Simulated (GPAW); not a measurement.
# Mo2COS MXene monolayer in an electric field, part 2 of 2

Aim: the dipole that a field along the normal induces in Mo2COS MXene monolayer.

GPAW 26.7.0; GPAW, PAW setups; layer in a repeated cell with vacuum, relaxation of atoms and in-plane cell (the session's first sound run).

So far, upper work function (eV): step 3 (the slab's potential) 6.22.

## Step 5: In a field

The input, run.py:

```python
import json
import numpy as np
from ase import Atoms
from gpaw import GPAW, PW
from gpaw.external import ConstantElectricField

slab = Atoms(
    ['S', 'Mo', 'C', 'Mo', 'O'],
    positions=[
        [-0.00000, 1.81864, 7.00000],
        [1.57499, 0.90932, 8.66557],
        [-0.00000, -0.00000, 9.77657],
        [-0.00000, 1.81864, 10.87416],
        [1.57499, 0.90932, 11.96451]],
    cell=[[3.14998, 0.0, 0.0], [-1.57499, 2.72796, 0.0], [0.0, 0.0, 18.9645]],
    pbc=[True, True, False])

slab.calc = GPAW(mode=PW(500), xc='PBE', kpts={'size': (12, 12, 1), 'gamma': True},
                 occupations={'name': 'fermi-dirac', 'width': 0.05}, nbands='160%',
                 convergence={'density': 1e-05}, maxiter=200,
                 poissonsolver={'dipolelayer': 'xy'},
                 external=ConstantElectricField(-0.1, [0, 0, 1]),
                 symmetry={'tolerance': 1e-3}, txt='slab.txt')
result = {}
energy = slab.get_potential_energy()
fermi = slab.calc.get_fermi_level()
v = slab.calc.get_electrostatic_potential().mean((0, 1)) - fermi
n = slab.calc.get_pseudo_density().mean((0, 1))
L = slab.cell[2, 2]
z = np.arange(len(v)) * L / len(v)
low, high = slab.positions[:, 2].min(), slab.positions[:, 2].max()
below, above = np.interp([low - 4.8, high + 4.8], z, v)
slopes = [np.interp(x, z, np.gradient(v, z)) for x in (low - 4.8, high + 4.8)]
eps = np.array([[slab.calc.get_eigenvalues(k, s) for k in range(len(slab.calc.get_ibz_k_points()))]
                for s in range(slab.calc.get_number_of_spins())]) - fermi
top, bottom = eps[eps < 0].max(), eps[eps > 0].min()
dipole = slab.get_dipole_moment()[2]
print(f'energy {energy:.4f} eV, Fermi level {fermi:.4f} eV, dipole {dipole:.5f} e A')
print(f'potential 4.8 A off the faces, from the Fermi level: lower {below:.4f} eV, upper {above:.4f} eV')
print(f'slope of the potential there: lower {slopes[0]:.5f}, upper {slopes[1]:.5f} eV/A')
print(f'nearest levels on the mesh: {top:.4f} and {bottom:.4f} eV')
print('magnetic moment', round(slab.get_magnetic_moment(), 3))
result.update(energy=energy, fermi=fermi, dipole=dipole, below=below, above=above, slopes=slopes, edges=[top, bottom],
              z=z.tolist(), v=v.tolist(), n=n.tolist(), positions=slab.positions.tolist(),
              forces=slab.get_forces(apply_constraint=False).tolist(), moments=slab.get_magnetic_moments().tolist())
json.dump(result, open('result.json', 'w'))
```

Started as:

```bash
$ OMP_NUM_THREADS=1 OPENBLAS_NUM_THREADS=1 python run.py
```

Wall time 2.7 min (1 thread of AMD EPYC 7R13 (Zen 3), shared host); peak memory 0.52 GiB.

This step gave:

| Property | Result |
| --- | --- |
| dipole along the normal | -0.07619 e·Å |
| levels nearest the Fermi level on the mesh | -0.01249, 0.05171 eV from the Fermi level |
| potential below the slab, the applied field's own ramp left out | 4.914 eV from the Fermi level |
| potential above the slab, the applied field's own ramp left out | 6.516 eV from the Fermi level |

The electrostatic potential energy of an electron (without an applied field's), less the Fermi level, planar mean oscillates, so the rows of the table below give means over windows of 0.5 Å about each position, cut where the curve ends. Its maxima inside the range that stand out by 2 % of the span (Å: eV): 7.74: -5.32, 9.39: -11.0, 10.16: -11.3, 11.61: -9.28. Its minima: 6.97: -19.6, 8.71: -24.0, 9.77: -14.1, 10.84: -24.0, 11.90: -10.8.

Electrostatic potential energy of an electron (without an applied field's), less the Fermi level, planar mean against z; means over each step:

z (Å), electrostatic potential energy of an electron (without an applied field's), less the Fermi level, planar mean (eV) and a bar from the least value:
```
      0.0        5.4 #############################
      0.5        5.0 ############################
      1.0        4.9 ############################
      1.5        4.9 ############################
      2.0        4.9 ############################
      2.5        4.9 ############################
      3.0        4.9 ############################
      3.5        4.9 ############################
      4.0        4.9 ############################
      4.5        4.9 ############################
      5.0        4.8 ############################
      5.5        4.4 ############################
      6.0        2.5 ##########################
      6.5       -5.7 #################
      7.0      -17.5 ####
      7.5       -8.5 ##############
      8.0       -8.8 ##############
      8.5      -21.0 #
      9.0      -18.1 ####
      9.5      -12.2 ##########
     10.0      -12.5 ##########
     10.5      -17.3 #####
     11.0      -21.6 
     11.5      -11.3 ###########
     12.0       -8.3 ##############
     12.5        2.2 #########################
     13.0        5.8 #############################
     13.5        6.4 ##############################
     14.0        6.5 ##############################
     14.5        6.5 ##############################
     15.0        6.5 ##############################
     15.5        6.5 ##############################
     16.0        6.5 ##############################
     16.5        6.5 ##############################
     17.0        6.5 ##############################
     17.5        6.5 ##############################
     18.0        6.5 ##############################
     18.5        6.4 ##############################
```

Force by atom:

```
atom  x (eV/Å)  y (eV/Å)  z (eV/Å)    size
  S1    0.0000    0.0000    0.0099  0.0099
 Mo2    0.0000    0.0000   -0.0119  0.0119
  C3    0.0000    0.0000   -0.0002  0.0002
 Mo4   -0.0001    0.0000   -0.0152  0.0152
  O5    0.0000    0.0000    0.0519  0.0519
```

The dipole is now -0.0762 e Å, against -0.045 in the run without a field.

## Step 6: Field on

Edit run.py of step 5 so:

```diff
@@ -21,3 +21,3 @@
                  poissonsolver={'dipolelayer': 'xy'},
-                 external=ConstantElectricField(-0.1, [0, 0, 1]),
+                 external=ConstantElectricField(-0.05, [0, 0, 1]),
                  symmetry={'tolerance': 1e-3}, txt='slab.txt')
```

It took 2.8 min on 1 thread; peak memory 0.52 GiB.

The electrostatic potential energy of an electron (without an applied field's), less the Fermi level, planar mean oscillates, so the rows of the table below give means over windows of 0.5 Å about each position, cut where the curve ends. Its maxima inside the range that stand out by 2 % of the span (Å: eV): 7.74: -5.23, 9.39: -11.0, 10.16: -11.3, 11.61: -9.39. Its minima: 6.97: -19.4, 8.71: -23.9, 9.77: -14.1, 10.84: -24.0, 11.90: -10.9.

Table of electrostatic potential energy of an electron (without an applied field's), less the Fermi level, planar mean by z; means over each step:

```
z (Å)  electrostatic potential energy of an electron (without an applied field's), less the Fermi level, planar mean (eV)
  0.0                                                                                                                5.49
  0.5                                                                                                                5.13
  1.0                                                                                                                5.09
  1.5                                                                                                                5.09
  2.0                                                                                                                5.09
  2.5                                                                                                                5.09
  3.0                                                                                                                5.09
  3.5                                                                                                                5.09
  4.0                                                                                                                5.08
  4.5                                                                                                                5.07
  5.0                                                                                                                4.99
  5.5                                                                                                                4.59
  6.0                                                                                                                2.63
  6.5                                                                                                               -5.58
  7.0                                                                                                               -17.4
  7.5                                                                                                               -8.36
  8.0                                                                                                               -8.76
  8.5                                                                                                               -21.0
  9.0                                                                                                               -18.1
  9.5                                                                                                               -12.2
 10.0                                                                                                               -12.5
 10.5                                                                                                               -17.4
 11.0                                                                                                               -21.7
 11.5                                                                                                               -11.4
 12.0                                                                                                               -8.46
 12.5                                                                                                                2.07
 13.0                                                                                                                5.69
 13.5                                                                                                                6.25
 14.0                                                                                                                6.34
 14.5                                                                                                                6.36
 15.0                                                                                                                6.36
 15.5                                                                                                                6.36
 16.0                                                                                                                6.37
 16.5                                                                                                                6.37
 17.0                                                                                                                6.37
 17.5                                                                                                                6.37
 18.0                                                                                                                6.37
 18.5                                                                                                                6.31
```

## Step 7: In a field

Edit run.py of step 6 so:

```diff
@@ -21,3 +21,3 @@
                  poissonsolver={'dipolelayer': 'xy'},
-                 external=ConstantElectricField(-0.05, [0, 0, 1]),
+                 external=ConstantElectricField(0.05, [0, 0, 1]),
                  symmetry={'tolerance': 1e-3}, txt='slab.txt')
```

Run time: 2.8 min. Hardware: 1 thread; peak memory 0.51 GiB.

## Step 8: In a field

Edit run.py of step 7 so:

```diff
@@ -21,3 +21,3 @@
                  poissonsolver={'dipolelayer': 'xy'},
-                 external=ConstantElectricField(0.05, [0, 0, 1]),
+                 external=ConstantElectricField(0.1, [0, 0, 1]),
                  symmetry={'tolerance': 1e-3}, txt='slab.txt')
```

It took 2.7 min on 1 thread; peak memory 0.52 GiB.

The dipole is now -0.0146 e Å, against -0.045 in the run without a field.

## Step 9: Field on

Edit run.py of step 8 so:

```diff
@@ -21,3 +21,3 @@
                  poissonsolver={'dipolelayer': 'xy'},
-                 external=ConstantElectricField(0.1, [0, 0, 1]),
+                 external=ConstantElectricField(0.2, [0, 0, 1]),
                  symmetry={'tolerance': 1e-3}, txt='slab.txt')
```

Run time: 2.7 min. Hardware: 1 thread; peak memory 0.52 GiB.

The dipole is now 0.0162 e Å, against -0.045 in the run without a field.

## Step 10: In a field

Edit run.py of step 9 so:

```diff
@@ -21,3 +21,3 @@
                  poissonsolver={'dipolelayer': 'xy'},
-                 external=ConstantElectricField(0.2, [0, 0, 1]),
+                 external=ConstantElectricField(0.3, [0, 0, 1]),
                  symmetry={'tolerance': 1e-3}, txt='slab.txt')
```

Elapsed: 2.6 min, on 1 thread; peak memory 0.52 GiB.

The electrostatic potential energy of an electron (without an applied field's), less the Fermi level, planar mean oscillates, so the rows of the table below give means over windows of 1 Å about each position, cut where the curve ends. Its maxima inside the range that stand out by 2 % of the span (Å: eV): 7.7: -4.64, 9.4: -11.0, 10.2: -11.6, 11.6: -10.1. Its minima: 7.0: -18.6, 8.7: -23.7, 9.8: -14.2, 10.8: -24.5, 11.9: -11.7.

The electrostatic potential energy of an electron (without an applied field's), less the Fermi level, planar mean by z; means over each step:

z (Å), electrostatic potential energy of an electron (without an applied field's), less the Fermi level, planar mean (eV) and a bar from the least value:
```
        0        6.1 ##############################
        1        6.3 ##############################
        2        6.3 ##############################
        3        6.3 ##############################
        4        6.3 ##############################
        5        6.2 ##############################
        6        3.0 ##########################
        7      -12.8 ########
        8      -10.0 ###########
        9      -17.6 ##
       10      -13.2 #######
       11      -19.7 
       12       -7.5 ##############
       13        4.4 ############################
       14        5.3 #############################
       15        5.3 #############################
       16        5.3 #############################
       17        5.3 #############################
       18        5.3 #############################
```

The dipole is now 0.0471 e Å, against -0.045 in the run without a field.

## Step 11: The series

The members are put on one axis.

This step: induced dipole against applied field (GPAW 26.7.0).

Table of dipole along the normal by field:

```
field (V/Å)  dipole along the normal (e·Å)
     -0.200                         -0.107
     -0.100                        -0.0762
     -0.050                        -0.0608
      0.000                        -0.0451
      0.050                        -0.0300
      0.100                        -0.0146
      0.200                         0.0162
      0.300                         0.0471
```

## Step 12: A changed run

One more run, with changed settings.

This step: GPAW, PAW setups; slab in vacuum (GPAW 26.7.0).

Edit run.py of step 10 so:

```diff
@@ -4,3 +4,2 @@
 from gpaw import GPAW, PW
-from gpaw.external import ConstantElectricField
 
@@ -17,7 +16,6 @@
 
-slab.calc = GPAW(mode=PW(500), xc='PBE', kpts={'size': (12, 12, 1), 'gamma': True},
+slab.calc = GPAW(mode=PW(500), xc='PBE', kpts={'size': (1, 1, 1), 'gamma': True},
                  occupations={'name': 'fermi-dirac', 'width': 0.05}, nbands='160%',
-                 convergence={'density': 1e-05}, maxiter=200,
+                 convergence={'density': 1e-05}, maxiter=75,
                  poissonsolver={'dipolelayer': 'xy'},
-                 external=ConstantElectricField(0.3, [0, 0, 1]),
                  symmetry={'tolerance': 1e-3}, txt='slab.txt')
```

Wall time 8 s (1 thread); peak memory 0.18 GiB.

The run finished. A setting was moved off its sound value on purpose, so it serves as a test and not as the result.

The fault put into the input: one k-point (kpts = [1, 1]).

The two runs compared:

```
                     quantity  this run  sound run  difference
dipole along the normal (e·Å)  0.026177  -0.045103      0.0713
     upper work function (eV)    6.0596     6.2162      -0.157
     lower work function (eV)    6.6076     5.2622        1.35
```

The dipole along the normal changes sign: 0.0262 e·Å against -0.0451 e·Å.

## Step 13: Results

```json
{"work function, upper and lower face": "6.216 and 5.262 eV", "dipole along the normal": "-0.0451 e Å", "induced dipole per field": "0.308 e Å per V/Å", "out-of-plane polarisability per area, α/(ε0 A)": "6.49 Å"}
```

**Reading.** The field induces 0.308 e Å per V/Å, a polarisable thickness α/(ε0 A) of 6.49 Å beside 4.96 Å between the outermost nuclei. A perfect conductor would give the distance between its two image planes; a dielectric of thickness t gives t(1 - 1/ε). The two faces differ by 0.95 eV, the step that the slab's dipole makes (e p/(ε0 A) gives 0.95 eV), so the dipole layer is needed. The induced dipole is linear in the field over this range. The starting lattice was a guess from atomic radii; the relaxation moved it by 4 %. The relaxation of atoms and cell ran in a fully periodic cell without the dipole layer, so the atoms of this polar layer felt a small spurious field. The layer's cell and atoms come from the relaxation; spin-orbit coupling and temperature are left out.

[Logs are printed without paths, hosts, clocks, repeated set-up lines and the standing remarks that a program may print on its own settings, such as how far it seeks lower states.]

[Hosts, paths, dates, database ids (printed as entryN), source tags and the programs' standing remarks are cut or masked in the printed files.]
